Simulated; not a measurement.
# Mg/GaN/Mg: the effect of an inserted layer, part 2 of 3

What does a monolayer at the interface do to tunnelling in Mg/GaN/Mg? Both electrodes are Mg hcp(0001); the barrier is GaN wurtzite(0001) (whole bilayers). In the first transport cell, after relaxation, the nearest pair of electrode and barrier is Mg–N at 2.45 Å, at a slant, at the lower face and Mg–Ga at 2.99 Å, at a slant, at the upper one. Added layers are forced onto the same net, whatever their own spacing. All share a net of side 3.22 Å, which strains the lower electrode by +0.9 % and the barrier by +0.0 %, against typed lattice constants near PBE's. The first steps treat the bulk electrodes alone.

PBE DFT, plane waves, PAW files (the session's first sound run).

So far, transmission at the Fermi level (a spin, zone mean): step 4 (T(E) of the junction, inserted clean, atomic planes in the barrier 8) 0.0192; step 5 (conductance, inserted clean, atomic planes in the barrier 8) 0.0192.

### 6. Relaxation, 17 atoms, inserted 1 monolayer of Pd at the left face

This step: PBE DFT, plane waves, PAW files.

System of this step: Mg/1 monolayer of Pd/GaN/Mg. The cell holds 17 atoms: 8 Mg, 1 Pd, 4 N and 4 Ga. Its edges and angles: a = 3.220 Å, b = 3.220 Å, c = 45.163 Å, α = 90.0°, β = 90.0°, γ = 120.0°. Vacuum lies along c.

The new interface needs a relaxation of its own, since bond lengths at the faces set the dipole and the overlap. A short slab in vacuum serves: only the barrier and the layers next to it are taken over, and later cells can add or drop layers in the barrier's middle. The dipole correction removes the field that unlike faces would set up across the vacuum.

Contents of input.yaml:

```yaml
crystal:
  lattice:
    - [3.22, 0.0, 0.0]
    - [-1.61, 2.7886018002, 0.0]
    - [0.0, 0.0, 45.1625530555]
  atoms:
    - { symbol: Mg, position: [0.33333333, 0.66666667, 0.1771379043] }
    - { symbol: Mg, position: [0.0, 0.0, 0.2342187545] }
    - { symbol: Mg, position: [0.33333333, 0.66666667, 0.2912996048] }
    - { symbol: Mg, position: [0.0, 0.0, 0.348380455] }
    - { symbol: Pd, position: [0.33333333, 0.66666667, 0.3962116186] }
    - { symbol: "N", position: [0.66666667, 0.33333333, 0.4205680804] }
    - { symbol: Ga, position: [0.0, 0.0, 0.4348391957] }
    - { symbol: "N", position: [0.0, 0.0, 0.4785807441] }
    - { symbol: Ga, position: [0.66666667, 0.33333333, 0.4928518593] }
    - { symbol: "N", position: [0.66666667, 0.33333333, 0.5365934077] }
    - { symbol: Ga, position: [0.0, 0.0, 0.550864523] }
    - { symbol: "N", position: [0.0, 0.0, 0.5946060714] }
    - { symbol: Ga, position: [0.66666667, 0.33333333, 0.6088771866] }
    - { symbol: Mg, position: [0.0, 0.0, 0.651619545] }
    - { symbol: Mg, position: [0.33333333, 0.66666667, 0.7087003952] }
    - { symbol: Mg, position: [0.0, 0.0, 0.7657812455] }
    - { symbol: Mg, position: [0.33333333, 0.66666667, 0.8228620957] }
kpoints:
  mp_grid: { grid: [8, 8, 1] }
scf:
  occupations: { method: fermi_dirac, width: 0.1 }
  max_iter: 150
hamiltonian:
  xc: pbe
efield:
  axis: 3
  dipole_correction: true
relax:
  f_tol: 0.04
  max_steps: 60
output:
  forces: true
```

Command:

```
$ dft run input.yaml --threads 4 --pin off --max-ram 10240MiB --backend cpu --events-out ev --progress --plain --runs-dir out
```

The job ended after 76 s (4 threads of Arm Neoverse V1, shared host; peak memory 1.3 GiB; 5 min of CPU time).

The steps of the relaxation:

| step | energy less that of the first step (eV) | largest force component (eV/Å) |
| --- | --- | --- |
| 1 | 0.0000 | 5.1382 |
| 2 | -1.0848 | 3.1309 |
| 3 | -1.6349 | 0.9624 |
| 4 | -1.8398 | 0.4889 |
| 5 | -1.9299 | 0.2531 |
| 6 | -1.9544 | 0.1125 |
| 7 | -1.9570 | 0.0883 |
| 8 | -1.9577 | 0.0199 |

The run keeps the 6 symmetry operations that it works with, so distortions that break them were not tested.

The atoms that moved most (Å):

| atom | dx | dy | dz | length |
| --- | --- | --- | --- | --- |
| Pd5 | 0.000 | 0.000 | -0.740 | 0.740 |
| Mg17 | 0.000 | 0.000 | 0.594 | 0.594 |
| Mg16 | 0.000 | 0.000 | 0.577 | 0.577 |
| Mg15 | 0.000 | 0.000 | 0.572 | 0.572 |
| Mg1 | 0.000 | 0.000 | -0.531 | 0.531 |
| Mg3 | 0.000 | 0.000 | -0.530 | 0.530 |
| Mg14 | 0.000 | 0.000 | 0.519 | 0.519 |
| Mg2 | 0.000 | 0.000 | -0.507 | 0.507 |

This step gave:

```
free energy  : -39032.9869 eV
Fermi energy : 4.549 eV
```

The largest force component on a free atom ends at 0.020 eV/Å. At one or more of this run's solves the program warned of density in the dipole ramp over its bound, where dipole, forces and levels can be off.

### 7. Transmission over a wide range of energy, inserted 1 monolayer of Pd at the left face, gap between the electrodes 14.65 Å

This step: PBE DFT, plane waves, PAW files; ballistic transmission by layer matching between semi-infinite leads.

System of this step: Mg/1 monolayer of Pd/GaN/Mg. The cell holds 31 atoms: 22 Mg, 1 Pd, 4 N and 4 Ga. Its edges and angles: a = 3.220 Å, b = 3.220 Å, c = 80.315 Å, α = 90.0°, β = 90.0°, γ = 120.0°. Regions: left electrode, 11 atoms (11 Mg); barrier, 9 atoms (1 Pd, 4 N and 4 Ga); right electrode, 11 atoms (11 Mg). Vacuum lies along c.

A wide window again for the changed junction, to set beside the clean one.

Contents of input.yaml:

```yaml
crystal:
  lattice:
    - [3.22, 0.0, 0.0]
    - [-1.61, 2.7886018002, 0.0]
    - [0.0, 0.0, 80.3149107432]
  atoms:
    - { symbol: Mg, position: [0.0, 0.0, 0.0871569169] }
    - { symbol: Mg, position: [0.33333333, 0.66666667, 0.1192258926] }
    - { symbol: Mg, position: [0.0, 0.0, 0.1512948682] }
    - { symbol: Mg, position: [0.33333333, 0.66666667, 0.1833638439] }
    - { symbol: Mg, position: [0.0, 0.0, 0.2154328196] }
    - { symbol: Mg, position: [0.33333333, 0.66666667, 0.2475017952] }
    - { symbol: Mg, position: [0.0, 0.0, 0.2795707709] }
    - { symbol: Mg, position: [0.33333333, 0.66666667, 0.3116397466] }
    - { symbol: Mg, position: [0.0, 0.0, 0.3437087223] }
    - { symbol: Mg, position: [0.33333333, 0.66666667, 0.3757776979] }
    - { symbol: Mg, position: [0.0, 0.0, 0.4090088841] }
    - { symbol: Pd, position: [0.33333333, 0.66666667, 0.4321627222] }
    - { symbol: "N", position: [0.66666667, 0.33333333, 0.4562652781] }
    - { symbol: Ga, position: [0.0, 0.0, 0.4634091347] }
    - { symbol: "N", position: [0.0, 0.0, 0.488655094] }
    - { symbol: Ga, position: [0.66666667, 0.33333333, 0.4961211891] }
    - { symbol: "N", position: [0.66666667, 0.33333333, 0.5211953341] }
    - { symbol: Ga, position: [0.0, 0.0, 0.5286981216] }
    - { symbol: "N", position: [0.0, 0.0, 0.5537827234] }
    - { symbol: Ga, position: [0.66666667, 0.33333333, 0.5620400836] }
    - { symbol: Mg, position: [0.0, 0.0, 0.5914611398] }
    - { symbol: Mg, position: [0.33333333, 0.66666667, 0.6242223021] }
    - { symbol: Mg, position: [0.0, 0.0, 0.6562912777] }
    - { symbol: Mg, position: [0.33333333, 0.66666667, 0.6883602534] }
    - { symbol: Mg, position: [0.0, 0.0, 0.7204292291] }
    - { symbol: Mg, position: [0.33333333, 0.66666667, 0.7524982048] }
    - { symbol: Mg, position: [0.0, 0.0, 0.7845671804] }
    - { symbol: Mg, position: [0.33333333, 0.66666667, 0.8166361561] }
    - { symbol: Mg, position: [0.0, 0.0, 0.8487051318] }
    - { symbol: Mg, position: [0.33333333, 0.66666667, 0.8807741074] }
    - { symbol: Mg, position: [0.0, 0.0, 0.9128430831] }
kpoints:
  mp_grid: { grid: [12, 12, 1] }
scf:
  occupations: { method: fermi_dirac, width: 0.1 }
  max_iter: 150
hamiltonian:
  xc: pbe
output:
  transmission:
    kmesh: [12, 12]
    e_range: [-4, 2]
    de: 0.1
    leads: [[4, 6], [25, 27]]
  dos: { projected: true, e_range: [-6, 5], de: 0.05 }
  write_potential: true
  write_density: true
  volumetric_format: npy
  elf: true
```

Run time: 3.7 min. Hardware: 4 threads; peak memory 4.4 GiB; 15 min of CPU time.

This step gave:

- free energy: -65966.3010 eV
- Fermi energy: 5.123 eV
- transmission at the Fermi level (a spin, zone mean): 0.006546
- channels of the lower lead: 0.8819
- channels of the upper lead: 0.8819
- potential step in the lower lead: 26.6 meV
- potential step in the upper lead: 23.3 meV

One spin. Table of transmission, zone mean by energy, zero at the Fermi level:

energy (eV), transmission, zone mean and a bar:
```
    -4.00      0.375 ##############################
    -3.80      0.321 ##########################
    -3.60      0.225 ##################
    -3.40      0.205 ################
    -3.20      0.271 ######################
    -3.00      0.329 ##########################
    -2.80      0.268 #####################
    -2.70      0.339 ###########################
    -2.60      0.273 ######################
    -2.50      0.302 ########################
    -2.30      0.160 #############
    -2.10      0.198 ################
    -1.90      0.091 #######
    -1.70      0.158 ############
    -1.50      0.088 #######
    -1.30      0.092 #######
    -1.10      0.045 ###
    -0.90      0.020 #
    -0.70      0.028 ##
    -0.50      0.046 ###
    -0.30      0.013 #
    -0.10      0.008 
     0.00      0.007 
     0.10      0.005 
     0.30      0.005 
     0.60      0.004 
     0.80      0.005 
     1.00      0.006 
     1.20      0.010 
     1.40      0.011 #
     1.60      0.020 #
     1.80      0.023 ##
     2.00      0.036 ###
```

One spin. The open channels, zone mean by energy, zero at the Fermi level:

| energy (eV) | lower lead | upper lead |
| --- | --- | --- |
| -4.00 | 0.590 | 0.590 |
| -3.80 | 0.590 | 0.590 |
| -3.70 | 0.590 | 0.590 |
| -3.50 | 0.632 | 0.632 |
| -3.40 | 0.632 | 0.632 |
| -3.20 | 0.674 | 0.674 |
| -3.00 | 0.757 | 0.757 |
| -2.90 | 0.757 | 0.757 |
| -2.70 | 0.840 | 0.840 |
| -2.50 | 0.840 | 0.840 |
| -2.40 | 0.840 | 0.840 |
| -2.20 | 0.840 | 0.840 |
| -2.10 | 0.882 | 0.882 |
| -1.90 | 0.965 | 0.965 |
| -1.70 | 1.05 | 1.05 |
| -1.60 | 1.05 | 1.05 |
| -1.40 | 1 | 1 |
| -1.20 | 1.04 | 1.04 |
| -1.10 | 1.04 | 1.04 |
| -0.90 | 1.01 | 1.01 |
| -0.80 | 0.840 | 0.840 |
| -0.60 | 0.757 | 0.757 |
| -0.40 | 0.840 | 0.840 |
| -0.30 | 0.840 | 0.840 |
| -0.10 | 0.840 | 0.840 |
| 0.00 | 0.882 | 0.882 |
| 0.10 | 0.924 | 0.924 |
| 0.20 | 0.896 | 0.896 |
| 0.40 | 0.771 | 0.771 |
| 0.50 | 1.23 | 1.23 |
| 0.70 | 1.27 | 1.27 |
| 0.90 | 1.35 | 1.35 |
| 1.00 | 1.31 | 1.31 |
| 1.20 | 1.23 | 1.23 |
| 1.40 | 1.27 | 1.27 |
| 1.50 | 1.26 | 1.26 |
| 1.70 | 1.34 | 1.34 |
| 1.80 | 1.30 | 1.30 |
| 2.00 | 1.34 | 1.34 |

Transmission over k1 and k2. At 0.0000 eV from the Fermi level.

Ten even steps from '_' (0.000) to '@' (0.140):
```
________________________
________________________
________________________
__________..____________
________..----..________
__________--@@--________
__________..----..______
______________..________
________________________
________________________
________________________
________________________
```
Columns: k1 (b1) from -0.5 to 0.417; rows upwards: k2 (b2) from -0.5 to 0.417.

Open channels of the lower lead over k1 and k2. At 0.0000 eV from the Fermi level.

Ten even steps from '0' (0.00) to '9' (3.00):
```
603333066006
033303330090
333033033300
030333330306
633333333336
603033333030
663333333333
060303333303
300333033033
009003330333
660066033330
660306660306
```
Columns: k1 (b1) from -0.5 to 0.417; rows upwards: k2 (b2) from -0.5 to 0.417.

Projected DOS an atom over height of the atomic layer and energy from the Fermi level. Layers: Mg Mg Mg Mg Mg Mg Mg Mg Mg Mg Mg Pd N Ga N Ga N Ga N Ga Mg Mg Mg Mg Mg Mg Mg Mg Mg Mg Mg; projections on atoms miss part of the total, and the computed bands can run out at the top of the range; a column is the mean of 2 neighbouring layers, the last of those left over.

Values in states/eV, 22 rows by 16 columns, each cell a mean:
```
0.01 0.01 0.01 0.01 0.01 0.01 0.13 0.19 0.14 0.18 0.02 0.01 0.01 0.01 0.01 0.00
0.01 0.02 0.02 0.02 0.02 0.02 0.21 0.35 0.32 0.24 0.04 0.02 0.02 0.02 0.02 0.01
0.02 0.04 0.05 0.05 0.04 0.03 0.18 0.19 0.27 0.22 0.06 0.04 0.04 0.04 0.04 0.02
0.04 0.06 0.06 0.06 0.06 0.04 0.14 0.11 0.21 0.28 0.09 0.07 0.06 0.06 0.05 0.05
0.07 0.06 0.07 0.07 0.07 0.06 0.10 0.04 0.08 0.22 0.09 0.07 0.07 0.07 0.06 0.08
0.10 0.09 0.08 0.08 0.09 0.08 0.09 0.02 0.04 0.18 0.12 0.08 0.09 0.08 0.08 0.10
0.10 0.10 0.10 0.09 0.09 0.09 0.07 0.01 0.03 0.17 0.11 0.10 0.10 0.10 0.11 0.11
0.11 0.10 0.09 0.10 0.11 0.10 0.06 0.01 0.02 0.14 0.12 0.10 0.09 0.09 0.11 0.12
0.16 0.14 0.14 0.15 0.12 0.12 0.06 0.01 0.02 0.15 0.15 0.14 0.15 0.15 0.14 0.18
0.14 0.14 0.16 0.15 0.14 0.20 0.10 0.02 0.02 0.18 0.15 0.15 0.15 0.15 0.12 0.16
0.13 0.14 0.13 0.12 0.17 0.62 0.39 0.09 0.04 0.20 0.15 0.14 0.13 0.13 0.15 0.13
0.18 0.15 0.13 0.13 0.11 1.21 0.57 0.15 0.07 0.24 0.12 0.14 0.14 0.14 0.17 0.19
0.27 0.21 0.22 0.22 0.22 1.49 0.42 0.38 0.19 0.28 0.18 0.21 0.21 0.22 0.22 0.28
0.30 0.29 0.27 0.28 0.27 1.71 0.37 0.58 0.40 0.35 0.24 0.25 0.26 0.26 0.28 0.32
0.31 0.27 0.28 0.27 0.30 2.14 0.62 0.73 0.71 0.58 0.26 0.29 0.27 0.28 0.28 0.33
0.31 0.29 0.29 0.29 0.31 1.54 0.56 0.72 0.75 0.58 0.26 0.28 0.29 0.29 0.29 0.32
0.29 0.28 0.29 0.29 0.27 0.85 0.52 0.48 0.59 0.63 0.25 0.29 0.30 0.29 0.27 0.31
0.26 0.26 0.26 0.26 0.27 0.51 0.57 0.49 0.58 0.68 0.24 0.27 0.25 0.27 0.25 0.29
0.24 0.28 0.27 0.28 0.27 0.25 0.43 0.33 0.37 0.46 0.22 0.27 0.28 0.28 0.26 0.25
0.20 0.22 0.21 0.21 0.21 0.19 0.31 0.37 0.45 0.58 0.21 0.22 0.21 0.21 0.22 0.20
0.18 0.20 0.21 0.21 0.20 0.16 0.19 0.20 0.20 0.20 0.15 0.20 0.20 0.21 0.20 0.14
0.14 0.16 0.17 0.17 0.17 0.10 0.31 0.36 0.27 0.22 0.12 0.17 0.18 0.18 0.18 0.09
```
Columns: height of the atomic layer (Å) from 8.29 to 73.3 (not evenly spaced); rows upwards: energy from the Fermi level (eV) from -6 to 5.

ELF in the ca plane at fractional y = 1.000, with atoms of Mg and Ga and N within 0.2 Å of it. It is the smooth field of the valence electrons, not physical close to the nuclei.

Ten even steps from '0' (0.04) to '9' (0.80), each cell a mean:
```
76124340377778773044421321001200014985884001
76301211566556774012102221101221123799962012
56542125663102465311233222102554211255421125
35666666652000255544442333103676310011221246
46654456652000355433443232103675310122221136
66510003565323665200013221102332212578642013
76213420467677774024311321101210124899983001
75124241267788872142320321001201015961784001
```
Columns run along c (16.0 Å, from fractional 0.32 to 0.52 of the cell), rows up along a (3.2 Å). Atoms in or near the plane, at fractional coordinates: Mg at (0.34, 0.00), Mg at (0.41, 0.00), Ga at (0.46, 0.00), N at (0.49, 0.00).

Electrostatic potential energy in the ca plane at fractional y = 1.000, with atoms of Mg and Ga and N within 0.2 Å of it. With pseudopotentials it is smooth inside the atoms' cores, unlike the true potential.

Ten even steps from '0' (-58 eV) to '9' (7 eV), each cell a mean:
```
87214999986666784137999840048999999998610379
99878999997667898789999986689999999999866789
99999999999989999998999999999999989999999999
99998899999999999988899999999999888999999999
99998899999999999988899999999999889999999999
99999999998878999999999988889999999999988899
98547999987666897458999863368999999999742589
86103999986666783017999830038999999998500179
```
Columns run along c (16.0 Å, from fractional 0.48 to 0.68 of the cell; values clipped at the 3rd and 97th percentile), rows up along a (3.2 Å). Atoms in or near the plane, at fractional coordinates: N at (0.49, 0.00), Ga at (0.53, 0.00), N at (0.55, 0.00), Mg at (0.59, 0.00), Mg at (0.66, 0.00).

Valence density in the ca plane at fractional y = 1.000, with atoms of Mg and Ga and N within 0.2 Å of it. It is the smooth field of the valence electrons, not physical close to the nuclei.

Ten steps, logarithmic in the rise over the least value, from '0' (0 e/Å³) to '9' (31 e/Å³), each cell a mean:
```
23454200013885224543100047840000000000278610
11232100001332112332000002200000000000022100
00111100011110000111000000000000000000000000
00011100011100000011100000000000000000000000
00011100011110000011100000000000000000000000
01121100001211001221000000000000000000000000
12443100012553123432100025520000000000146300
23554200014996224553100059950000000000389710
```
Columns run along c (16.0 Å, from fractional 0.48 to 0.68 of the cell), rows up along a (3.2 Å). Atoms in or near the plane, at fractional coordinates: N at (0.49, 0.00), Ga at (0.53, 0.00), N at (0.55, 0.00), Mg at (0.59, 0.00), Mg at (0.66, 0.00).

At the Fermi level the transmission is 0.0065, as a zone mean for one spin on this coarse mesh. In the worse lead the potential repeats within 27 meV, which the program flags as too much for a lead, so G carries that doubt.

### 8. Conductance on a fine mesh, inserted 1 monolayer of Pd at the left face, gap between the electrodes 14.65 Å

The conductance of the changed junction, on the mesh and energies of the first conductance run.

Edit input.yaml of step 7 so:

```diff
@@ -46,10 +46,5 @@
   transmission:
-    kmesh: [12, 12]
-    e_range: [-4, 2]
-    de: 0.1
+    kmesh: [30, 30]
+    e_range: [-0.26, 0.27]
+    de: 0.0375
     leads: [[4, 6], [25, 27]]
-  dos: { projected: true, e_range: [-6, 5], de: 0.05 }
-  write_potential: true
-  write_density: true
-  volumetric_format: npy
-  elf: true
```

Run time: 5.6 min. Hardware: 4 threads; peak memory 3.8 GiB.

This step gave:

| Quantity | Value |
| --- | --- |
| transmission at the Fermi level (a spin, zone mean) | 0.006473 |
| channels of the lower lead | 0.9011 |
| channels of the upper lead | 0.9011 |
| junction conductance | 5.70e12 S/m² |
| error estimates by source, in the log's order | 0.1, 5.7, 4.9, 12.1, 6.1 % |
| resistance-area product beyond the leads | 0.1741 Ω um² |

One spin. The transmission, zone mean by energy, zero at the Fermi level:

| energy (eV) | transmission, zone mean |
| --- | --- |
| -0.260 | 0.0120 |
| -0.223 | 0.0142 |
| -0.185 | 0.0163 |
| -0.147 | 0.0148 |
| -0.110 | 0.00890 |
| -0.072 | 0.00743 |
| -0.035 | 0.00694 |
| 0.003 | 0.00647 |
| 0.040 | 0.00610 |
| 0.077 | 0.00571 |
| 0.115 | 0.00548 |
| 0.152 | 0.00527 |
| 0.190 | 0.00504 |
| 0.228 | 0.00469 |
| 0.265 | 0.00450 |

One spin. The open channels, zone mean by energy, zero at the Fermi level:

| energy (eV) | lower lead | upper lead |
| --- | --- | --- |
| -0.260 | 0.854 | 0.854 |
| -0.223 | 0.868 | 0.868 |
| -0.185 | 0.888 | 0.888 |
| -0.147 | 0.848 | 0.848 |
| -0.110 | 0.848 | 0.848 |
| -0.072 | 0.828 | 0.828 |
| -0.035 | 0.881 | 0.881 |
| 0.003 | 0.901 | 0.901 |
| 0.040 | 0.888 | 0.888 |
| 0.077 | 0.901 | 0.901 |
| 0.115 | 0.914 | 0.928 |
| 0.152 | 0.968 | 0.968 |
| 0.190 | 1.02 | 1.02 |
| 0.228 | 0.983 | 0.983 |
| 0.265 | 0.943 | 0.943 |

Transmission over k1 and k2. At 0.0025 eV from the Fermi level.

Ten even steps from '_' (0.000) to '@' (0.130), each cell a mean:
```
____________________________________________________________
____________________________________________________________
____________________________________________________________
____________________________________________________________
____________________________________________________________
____________________________________________________________
____________________________________________________________
______________________..........____________________________
____________________....::----::....________________________
____________________....::==**++--::..______________________
__________..__________..::==##@@##--::..__________..________
________________________..::==**##==::....__________________
__________________________..::------::....__________________
____________________________......::......__________________
____________________________________________________________
____________________________________________________________
____________________________________________________________
____________________________________________________________
____________________________________________________________
____________________________________________________________
____________________________________________________________
____________________________________________________________
```
Columns: k1 (b1) from -0.5 to 0.467; rows upwards: k2 (b2) from -0.5 to 0.467.

G = 5.7e12 S/m² (1/G = 0.175 Ω µm²), 0.35 times the clean junction. The largest error estimate is 12 %, from the leads' potential steps. In the worse lead the potential repeats within 27 meV, which the program flags as too much for a lead, so G carries that doubt.

(Continued in part 3 of 3.)

[Logs are printed without paths, hosts, clocks, repeated set-up lines and the standing remarks that a program may print on its own settings, such as how far it seeks lower states.]

[Hosts, paths, dates, database ids (printed as entryN), source tags and the programs' standing remarks are cut or masked in the printed files.]
